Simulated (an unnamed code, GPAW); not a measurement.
# Geometry or basis: what sets the conductance of an In chain with a P atom bridging one bond, part 3 of 4

Wanted: T(E) of an In chain with a P atom bridging one bond at a relaxed geometry in two programs, beside the unrelaxed structure.

GPAW 26.7.0 and the unnamed code; unnamed-code plane waves; relaxation of the junction with the lead ends held; PAW set soft_1 (the session's first sound run).

So far, transmission at the Fermi level (one spin): step 3 (plane-wave reference (PBE)) 0.314. Also open channels of the lead at the Fermi level (one spin): step 3 3.

## Step 4: GPAW, dzp

The script solves lead and junction separately, takes H and S in the orbital basis, and joins semi-infinite leads through their self-energies; the dzp basis is the working standard.

This step: GPAW LCAO, PAW setups; Landauer transmission from Green's functions with principal layers (ASE), zero bias (GPAW 26.7.0).

Contents of run.py:

```python
import json
import numpy as np
from ase import Atoms
from ase.transport.calculators import TransportCalculator
from gpaw import GPAW, FermiDirac
from gpaw.lcao.tools import get_lcao_hamiltonian
from scipy.linalg import eigh

# The junction with lead layers at both ends, along the third cell vector
device = Atoms(
    ['In', 'In', 'In', 'In', 'In', 'In', 'P', 'In', 'In', 'In', 'In', 'In', 'In'],
    positions=[
        [4.50000, 4.50000, 1.47500],
        [4.50000, 4.50000, 4.42500],
        [4.50000, 4.50000, 7.37500],
        [4.50000, 4.50000, 10.32500],
        [5.98729, 3.50359, 12.78265],
        [5.54466, 4.30527, 15.70196],
        [6.82401, 4.70647, 17.73113],
        [5.56566, 4.55431, 19.81223],
        [6.25161, 4.71047, 22.78909],
        [4.50000, 4.50000, 25.27500],
        [4.50000, 4.50000, 28.22500],
        [4.50000, 4.50000, 31.17500],
        [4.50000, 4.50000, 34.12500]],
    cell=[[9.0, 0.0, 0.0], [0.0, 9.0, 0.0], [0.0, 0.0, 35.6]],
    pbc=True)

# One principal layer of the lead: the first 3 atoms of the device
lead = Atoms(
    ['In', 'In', 'In'],
    positions=[
        [4.50000, 4.50000, 1.47500],
        [4.50000, 4.50000, 4.42500],
        [4.50000, 4.50000, 7.37500]],
    cell=[[9.0, 0.0, 0.0], [0.0, 9.0, 0.0], [0.0, 0.0, 8.85]],
    pbc=True)

settings = dict(mode='lcao', basis='dzp', xc='PBE', h=0.2,
                occupations=FermiDirac(0.1), maxiter=250,
                mixer=dict(beta=0.1, nmaxold=8, weight=100.0),
                convergence=dict(density=0.0001))
energies = np.arange(-2, 2 + 1e-9, 0.025)
eta = 0.0001
n1, n2 = 1, 1
# k and -k transmit alike, so half of the mesh across the current serves
mesh = [(i, j) for i in range(n1) for j in range(n2) if (i, j) <= (-i % n1, -j % n2)]
weights = np.array([1 if (i, j) == (-i % n1, -j % n2) else 2 for i, j in mesh]) / (n1 * n2)

# [... helper functions left out ...]
fermi_lead = ground_state(lead, (1, 1, 13), 'lead.txt')
fermi_device = ground_state(device, (1, 1, 2), 'device.txt')
# [... loop over the mesh left out, but for ...]
        # Shift the lead onto the potential of the device's first layer
        shift = ((H[:, 0, 0] - H0[:, 0, 0]) / S0[0, 0]).real.mean()
# [...]
kT = 8.617333e-5 * 300
bias = [0.1, 0.2, 0.5, 1.0, 1.5, 2.0]
# [... integrals and printing left out ...]
```

Started as:

```console
> OMP_NUM_THREADS=1 OPENBLAS_NUM_THREADS=1 python run.py
```

Numbers of over 12 decimals in the logs are rounded to 6 here.

Log:

```text
basis functions: device 289, principal layer 69
Fermi level: lead -2.2014 eV, device -2.2005 eV; lead shifted by 0.0026 eV
largest coupling past the next layer 1.88e-06 eV, largest misfit of the first layer 0.036 eV
  E-E_F (eV)   T (one spin)  channels
    -2.000    8.5810e-05    1.0000
    -1.975    1.5427e-05    1.0000
    -1.950    6.1575e-11    0.0000
    -1.925    7.4565e-12    0.0000
    -1.900    1.2255e-12    0.0000
    -1.875    9.0912e-14    0.0000
    -1.850    9.4541e-14    0.0000
    -1.825    4.5265e-13    0.0000
    -1.800    9.7061e-13    0.0000
    -1.775    1.6119e-12    0.0000
    -1.750    2.3983e-12    0.0000
    -1.725    3.3866e-12    0.0000
    -1.700    4.6683e-12    0.0000
    -1.675    6.3840e-12    0.0000
    -1.650    8.7515e-12    0.0000
    -1.625    1.2116e-11    0.0000
[...]
1.825    1.7073e+00    3.0000
     1.850    1.7092e+00    3.0000
     1.875    1.7074e+00    3.0000
     1.900    1.7113e+00    3.0000
     1.925    1.7173e+00    3.0000
     1.950    1.7261e+00    3.0000
     1.975    1.7376e+00    3.0000
     2.000    1.7513e+00    3.0000
conductance at 300 K: 0.34527 G0 a cell; thermopower -24.45 uV/K
current from the zero-bias T(E) at 0.1 V: 2.6563 uA
current from the zero-bias T(E) at 0.2 V: 5.1999 uA
current from the zero-bias T(E) at 0.5 V: 11.688 uA
current from the zero-bias T(E) at 1.0 V: 22.601 uA
current from the zero-bias T(E) at 1.5 V: 35.124 uA
current from the zero-bias T(E) at 2.0 V: 49.163 uA
```

This step gave:

```yaml
conductance: 0.3453 G₀
largest_coupling_past_the_next_principal_layer: 1.88e-6 eV
largest_misfit_of_the_first_principal_layer: 0.03560 eV
shift_that_aligns_the_lead: 0.002627 eV
basis_functions_of_the_junction: 289
basis_functions_of_a_principal_layer: 69
transmission_at_the_fermi_level_one_spin: 0.3522
```

One spin. Table of transmission, zone mean by energy, zero at the Fermi level:

```csv
energy (eV),"transmission, zone mean"
-2.000,8.6e-5
-1.800,0
-1.600,1.7e-11
-1.400,1.1e-9
-1.250,0.961
-1.200,0.597
-1.000,6.8e-4
-0.800,0.0606
-0.600,0.0498
-0.400,0.0343
-0.200,0.0249
0.000,0.352
0.200,0.485
0.400,0.534
0.600,0.588
0.800,0.647
1.000,0.742
1.200,0.929
1.400,1.24
1.600,1.58
1.800,1.71
2.000,1.75
```

Crossings of the lead's bands, unfolded to its shortest repeat. Table of open channels, zone mean by energy, zero at the Fermi level:

energy (eV), open channels, zone mean and a bar:
```
   -2.000       1.00 ##########
   -1.900       0.00 
   -1.800       0.00 
   -1.700       0.00 
   -1.600       0.00 
   -1.500       0.00 
   -1.400       0.00 
   -1.300       0.00 
   -1.200       1.00 ##########
   -1.100       1.00 ##########
   -1.000       1.00 ##########
   -0.900       1.00 ##########
   -0.800       1.00 ##########
   -0.700       1.00 ##########
   -0.600       1.00 ##########
   -0.500       1.00 ##########
   -0.400       1.00 ##########
   -0.300       1.00 ##########
   -0.200       1.00 ##########
   -0.100       3.00 ##############################
    0.000       3.00 ##############################
    0.100       3.00 ##############################
    0.200       3.00 ##############################
    0.300       3.00 ##############################
    0.400       3.00 ##############################
    0.500       3.00 ##############################
    0.600       3.00 ##############################
    0.700       3.00 ##############################
    0.800       3.00 ##############################
    0.900       3.00 ##############################
    1.000       3.00 ##############################
    1.100       3.00 ##############################
    1.200       3.00 ##############################
    1.300       3.00 ##############################
    1.400       3.00 ##############################
    1.500       3.00 ##############################
    1.600       3.00 ##############################
    1.700       3.00 ##############################
    1.800       3.00 ##############################
    1.900       3.00 ##############################
    2.000       3.00 ##############################
```

Not self-consistent under bias; the bias window is split evenly. The current through one cell, from the zero-bias transmission by bias:

```
bias (V)  current through one cell, from the zero-bias transmission (μA)
   0.100                                                            2.66
   0.200                                                            5.20
   0.500                                                            11.7
   1.000                                                            22.6
   1.500                                                            35.1
   2.000                                                            49.2
```

The transmission of the three most open eigenchannels by energy, zero at the Fermi level:

| energy (eV) | channel 1 | channel 2 | channel 3 |
| --- | --- | --- | --- |
| -1.300 | 3.6e-7 | 0 | 0 |
| -1.200 | 0.597 | 0 | 0 |
| -1.100 | 0.138 | 0 | 0 |
| -1.000 | 6.8e-4 | 0 | 0 |
| -0.900 | 0.0447 | 0 | 0 |
| -0.800 | 0.0606 | 0 | 0 |
| -0.700 | 0.0579 | 0 | 0 |
| -0.600 | 0.0498 | 0 | 0 |
| -0.500 | 0.0415 | 0 | 0 |
| -0.400 | 0.0343 | 0 | 0 |
| -0.300 | 0.0287 | 0 | 0 |
| -0.200 | 0.0249 | 5.6e-10 | 3.0e-10 |
| -0.100 | 0.164 | 0.0392 | 0.00495 |
| 0.000 | 0.281 | 0.0631 | 0.00859 |
| 0.100 | 0.352 | 0.0744 | 0.0117 |
| 0.200 | 0.382 | 0.0876 | 0.0153 |
| 0.300 | 0.385 | 0.108 | 0.0201 |
| 0.400 | 0.368 | 0.139 | 0.0266 |
| 0.500 | 0.348 | 0.176 | 0.0358 |
| 0.600 | 0.326 | 0.213 | 0.0483 |
| 0.700 | 0.309 | 0.242 | 0.0650 |
| 0.800 | 0.304 | 0.257 | 0.0866 |
| 0.900 | 0.312 | 0.261 | 0.114 |
| 1.000 | 0.328 | 0.267 | 0.148 |
| 1.100 | 0.352 | 0.280 | 0.190 |
| 1.200 | 0.389 | 0.302 | 0.239 |
| 1.300 | 0.447 | 0.330 | 0.294 |
| 1.400 | 0.531 | 0.361 | 0.351 |
| 1.500 | 0.625 | 0.412 | 0.390 |
| 1.600 | 0.697 | 0.471 | 0.414 |
| 1.700 | 0.719 | 0.545 | 0.413 |
| 1.800 | 0.726 | 0.635 | 0.345 |
| 1.900 | 0.816 | 0.694 | 0.201 |
| 2.000 | 0.918 | 0.752 | 0.0813 |

At the Fermi level T is 0.352 against 0.314 in plane waves. Couplings past the next layer reach 1.9e-6 eV, small enough to drop; the matrix elements of the cell's first layer differ from the bulk lead's by up to 0.036 eV. That layer keeps its own values in the calculation, and only beyond it is the lead taken as perfect. The Fermi levels of lead and junction count from different zeros of potential, one for each periodic cell; with both set to zero, the small remaining shift is what aligns them. By hand: G = 0.3453 × 77.48 μS = 26.8 μS, a resistance of 37.4 kΩ; at 0.1 V a linear junction would pass 2.68 μA, and the integral over the bias window gives 2.66 μA.

## Step 5: GPAW, szp: basis = "szp(dzp)"

One radial function a shell plus polarisation makes the matrices smaller; the question is what that costs.

Edit run.py of step 4 so:

```diff
@@ -38,3 +38,3 @@
 
-settings = dict(mode='lcao', basis='dzp', xc='PBE', h=0.2,
+settings = dict(mode='lcao', basis='szp(dzp)', xc='PBE', h=0.2,
                 occupations=FermiDirac(0.1), maxiter=250,
```

Log:

```text
basis functions: device 177, principal layer 42
Fermi level: lead -2.3506 eV, device -2.3407 eV; lead shifted by 0.0059 eV
largest coupling past the next layer 1.86e-06 eV, largest misfit of the first layer 0.035 eV
  E-E_F (eV)   T (one spin)  [channel counts left out]
    -2.000    2.3967e-11
    -1.975    1.2571e-11
    -1.950    7.1109e-12
[...]
1.975    1.9112e+00
     2.000    1.9080e+00
conductance at 300 K: 0.36431 G0 a cell; thermopower -23.89 uV/K
current from the zero-bias T(E) at 0.1 V: 2.8032 uA
current from the zero-bias T(E) at 0.2 V: 5.4879 uA
current from the zero-bias T(E) at 0.5 V: 12.348 uA
current from the zero-bias T(E) at 1.0 V: 24.09 uA
current from the zero-bias T(E) at 1.5 V: 38.013 uA
current from the zero-bias T(E) at 2.0 V: 54.054 uA
```

This step gave:

```yaml
conductance: 0.3643 G₀
largest_coupling_past_the_next_principal_layer: 1.86e-6 eV
largest_misfit_of_the_first_principal_layer: 0.03517 eV
shift_that_aligns_the_lead: 0.005853 eV
basis_functions_of_the_junction: 177
basis_functions_of_a_principal_layer: 42
transmission_at_the_fermi_level_one_spin: 0.3713
```

The conductance, 0.364 G₀, lies 5.5 % above that of the dzp run.

## Step 6: Minimal basis

The minimal basis is the cheapest rung: no second zeta and no polarisation.

Edit run.py of step 5 so:

```diff
@@ -38,3 +38,3 @@
 
-settings = dict(mode='lcao', basis='szp(dzp)', xc='PBE', h=0.2,
+settings = dict(mode='lcao', basis='sz(dzp)', xc='PBE', h=0.2,
                 occupations=FermiDirac(0.1), maxiter=250,
```

Log:

```text
basis functions: device 112, principal layer 27
Fermi level: lead -2.2681 eV, device -2.2572 eV; lead shifted by -0.0036 eV
largest coupling past the next layer 1.93e-06 eV, largest misfit of the first layer 0.023 eV
  E-E_F (eV)   T (one spin)  channels
    -2.000    1.3893e-03    1.0000
    -1.975    9.6136e-04    1.0000
    -1.950    6.2388e-04    1.0000
[...]
1.975    1.7746e+00    3.0000
     2.000    1.7752e+00    3.0000
conductance at 300 K: 0.3801 G0 a cell; thermopower -21.28 uV/K
current from the zero-bias T(E) at 0.1 V: 2.9275 uA
current from the zero-bias T(E) at 0.2 V: 5.7498 uA
current from the zero-bias T(E) at 0.5 V: 13.013 uA
current from the zero-bias T(E) at 1.0 V: 25.364 uA
current from the zero-bias T(E) at 1.5 V: 40.089 uA
current from the zero-bias T(E) at 2.0 V: 56.571 uA
```

This step gave:

| Quantity | Value |
| --- | --- |
| conductance | 0.3801 G₀ |
| largest coupling past the next principal layer | 1.93e-6 eV |
| largest misfit of the first principal layer | 0.02321 eV |
| shift that aligns the lead | -0.003647 eV |
| basis functions of the junction | 112 |
| basis functions of a principal layer | 27 |
| transmission at the Fermi level (one spin) | 0.3865 |

The conductance, 0.380 G₀, lies 10 % above that of the dzp run.

## Step 7: LDA in the dzp basis: xc = "LDA"

Back in the dzp basis, the functional changes from PBE to LDA, to set the spread between functionals beside that between bases.

Edit run.py of step 6 so:

```diff
@@ -38,3 +38,3 @@
 
-settings = dict(mode='lcao', basis='sz(dzp)', xc='PBE', h=0.2,
+settings = dict(mode='lcao', basis='dzp', xc='LDA', h=0.2,
                 occupations=FermiDirac(0.1), maxiter=250,
```

Log:

```text
basis functions: device 289, principal layer 69
Fermi level: lead -2.4627 eV, device -2.4631 eV; lead shifted by 0.0053 eV
largest coupling past the next layer 1.90e-06 eV, largest misfit of the first layer 0.039 eV
  E-E_F (eV)   T (one spin)  [channel counts left out]
    -2.000    6.9932e-12
    -1.975    3.1255e-12
    -1.950    1.4103e-12
[...]
1.975    1.7917e+00
     2.000    1.8028e+00
conductance at 300 K: 0.38081 G0 a cell; thermopower -24.43 uV/K
current from the zero-bias T(E) at 0.1 V: 2.928 uA
current from the zero-bias T(E) at 0.2 V: 5.7225 uA
current from the zero-bias T(E) at 0.5 V: 12.788 uA
current from the zero-bias T(E) at 1.0 V: 24.412 uA
current from the zero-bias T(E) at 1.5 V: 37.558 uA
current from the zero-bias T(E) at 2.0 V: 52.215 uA
```

Numbers from this step:

```yaml
conductance: 0.3808 G₀
largest_coupling_past_the_next_principal_layer: 1.90e-6 eV
largest_misfit_of_the_first_principal_layer: 0.03943 eV
shift_that_aligns_the_lead: 0.005321 eV
basis_functions_of_the_junction: 289
basis_functions_of_a_principal_layer: 69
transmission_at_the_fermi_level_one_spin: 0.3891
```

One spin. The transmission, zone mean by energy, zero at the Fermi level:

```
energy (eV)  transmission, zone mean
     -2.000                  7.0e-12
     -1.900                        0
     -1.800                        0
     -1.700                  1.9e-12
     -1.600                  9.1e-12
     -1.500                  5.6e-11
     -1.400                  7.7e-10
     -1.300                   3.1e-7
     -1.250                    0.872
     -1.200                    0.658
     -1.100                    0.202
     -1.000                   4.0e-5
     -0.900                   0.0434
     -0.800                   0.0593
     -0.700                   0.0584
     -0.600                   0.0517
     -0.500                   0.0442
     -0.400                   0.0376
     -0.300                   0.0324
     -0.200                   0.0292
     -0.100                    0.227
      0.000                    0.389
      0.100                    0.481
      0.200                    0.526
      0.300                    0.549
      0.400                    0.567
      0.500                    0.589
      0.600                    0.617
      0.700                    0.648
      0.800                    0.682
      0.900                    0.726
      1.000                    0.786
      1.100                    0.871
      1.200                    0.986
      1.300                     1.13
      1.400                     1.31
      1.500                     1.49
      1.600                     1.64
      1.700                     1.73
      1.800                     1.76
      1.900                     1.77
      2.000                     1.80
```

The conductance, 0.381 G₀, lies 10 % above that of the dzp run.

## Step 8: Without the relaxation: geometry = "as built"

The dzp basis with PBE on the structure as first built shows what the relaxation was worth.

Edit run.py of step 7 so:

```diff
@@ -16,7 +16,7 @@
         [4.50000, 4.50000, 10.32500],
-        [5.98729, 3.50359, 12.78265],
-        [5.54466, 4.30527, 15.70196],
-        [6.82401, 4.70647, 17.73113],
-        [5.56566, 4.55431, 19.81223],
-        [6.25161, 4.71047, 22.78909],
+        [4.50000, 4.50000, 13.27500],
+        [4.50000, 4.50000, 16.22500],
+        [6.38723, 4.50000, 17.80000],
+        [4.50000, 4.50000, 19.37500],
+        [4.50000, 4.50000, 22.32500],
         [4.50000, 4.50000, 25.27500],
@@ -38,3 +38,3 @@
 
-settings = dict(mode='lcao', basis='dzp', xc='LDA', h=0.2,
+settings = dict(mode='lcao', basis='dzp', xc='PBE', h=0.2,
                 occupations=FermiDirac(0.1), maxiter=250,
```

Log:

```text
basis functions: device 289, principal layer 69
Fermi level: lead -2.2014 eV, device -2.2347 eV; lead shifted by 0.0017 eV
largest coupling past the next layer 1.88e-06 eV, largest misfit of the first layer 0.016 eV
  E-E_F (eV)   T (one spin)  channels
    -2.000    3.0312e-02    1.0000
    -1.975    7.4552e-03    1.0000
    -1.950    5.6103e-08    0.0000
[...]
1.975    1.0299e+00    3.0000
     2.000    1.0287e+00    3.0000
conductance at 300 K: 0.58935 G0 a cell; thermopower -16.83 uV/K
current from the zero-bias T(E) at 0.1 V: 4.5311 uA
current from the zero-bias T(E) at 0.2 V: 8.8426 uA
current from the zero-bias T(E) at 0.5 V: 18.987 uA
current from the zero-bias T(E) at 1.0 V: 35.469 uA
current from the zero-bias T(E) at 1.5 V: 54.412 uA
current from the zero-bias T(E) at 2.0 V: 76.693 uA
```

This step gave:

```
conductance                                    : 0.5894 G₀
largest coupling past the next principal layer : 1.88e-6 eV
largest misfit of the first principal layer    : 0.01629 eV
shift that aligns the lead                     : 0.001727 eV
transmission at the Fermi level (one spin)     : 0.6017
```

One spin. The transmission, zone mean by energy, zero at the Fermi level:

energy (eV), transmission, zone mean and a bar:
```
   -2.000       0.03 #
   -1.900       0.00 
   -1.800       0.00 
   -1.700       0.00 
   -1.600       0.00 
   -1.500       0.00 
   -1.400       0.00 
   -1.300       0.00 
   -1.250       0.97 ###########################
   -1.200       0.81 ######################
   -1.100       0.42 ############
   -1.000       0.22 ######
   -0.900       0.10 ###
   -0.800       0.04 #
   -0.700       0.01 
   -0.600       0.00 
   -0.500       0.01 
   -0.400       0.01 
   -0.300       0.02 
   -0.200       0.00 
   -0.100       0.42 ###########
    0.000       0.60 #################
    0.100       0.68 ###################
    0.200       0.74 ####################
    0.300       0.79 ######################
    0.400       0.86 ########################
    0.500       0.91 #########################
    0.600       0.96 ###########################
    0.700       1.00 ############################
    0.800       1.03 #############################
    0.900       1.06 #############################
    1.000       1.07 ##############################
    1.100       1.08 ##############################
    1.200       1.09 ##############################
    1.275       1.09 ##############################
    1.300       1.09 ##############################
    1.400       1.08 ##############################
    1.500       1.08 ##############################
    1.600       1.07 #############################
    1.700       1.06 #############################
    1.800       1.05 #############################
    1.900       1.04 #############################
    2.000       1.03 ############################
```

The conductance, 0.589 G₀, lies 71 % above that of the dzp run.

## Step 9: All levels side by side

Times are wall times on the hardware named with each run. The runs compared:

```csv
no.,run,conductance (G₀),time,memory (GiB)
1,pw PBE,0.3080,58 s,3.2
2,dzp,0.3453,-,-
3,szp,0.3643,-,-
4,sz,0.3801,-,-
5,dzp LDA,0.3808,-,-
6,asbuilt,0.5894,-,-
```

(Continued in part 4 of 4.)

[Logs are printed without paths, hosts, clocks, repeated set-up lines and the standing remarks that a program may print on its own settings, such as how far it seeks lower states.]

[Hosts, paths, dates, database ids (printed as entryN), source tags and the programs' standing remarks are cut or masked in the printed files.]
